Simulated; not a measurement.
# Calculated records

Hf2NS2 MXene bilayer (AA) in a perpendicular field. The cell holds 10 atoms: 4 S, 4 Hf and 2 N. Cell: a = 3.396 Å, b = 3.396 Å, c = 32.407 Å, α = 90.0°, β = 90.0°, γ = 120.0°. Regions: layer 1: Hf2NS2 MXene, 5 atoms (2 S, 2 Hf and 1 N); layer 2: Hf2NS2 MXene, 5 atoms (2 S, 2 Hf and 1 N). Vacuum lies along c. The calculation used plane-wave DFT, r2SCAN-D4, built-in PAW (and 3 further levels or steps), with cutoff 500 eV, 18×18×1 k-mesh, Fermi-Dirac occupations, smearing width 0.05 eV, 2 layers, stack Hf2NS2 MXene bilayer (AA), PAW set soft 2 in one of its runs. The gap without field is none and the work function, upper face is 5.61 eV. The equivalent conductor thickness, atoms held is 16.1 Å and the equivalent conductor thickness, atoms relaxed is 16.2 Å. It took 10 runs, 39 min in all on 4 threads of Arm Neoverse V1, shared host (the runs of this entry). The induced dipole equals that of a perfect conductor 16.14 Å thick, while the outer atoms lie 14.41 Å apart. Letting the atoms follow the field adds 0.11 Å to the equivalent conductor thickness: the ionic part of the response. The program's warnings: xc potential rough in thin density. There is no gap over 0.03 eV, with or without the field. The first relaxation ran with spin and lost its moment, and the later runs have none; other magnetic states were not tried. Spin-orbit coupling is left out, which matters for the bands of elements this heavy. The MXene's terminations sit over the metal atoms of its far layer; the site over carbon or nitrogen, which some compounds prefer, was not run.

[Hosts, paths, dates, database ids (printed as entryN), source tags and the programs' standing remarks are cut or masked in the printed files.]

[Maps of the electrostatic potential energy from the program leave out the sawtooth potential of an applied field or a dipole correction, so their vacuum need not be flat; planar profiles and work functions include it.]
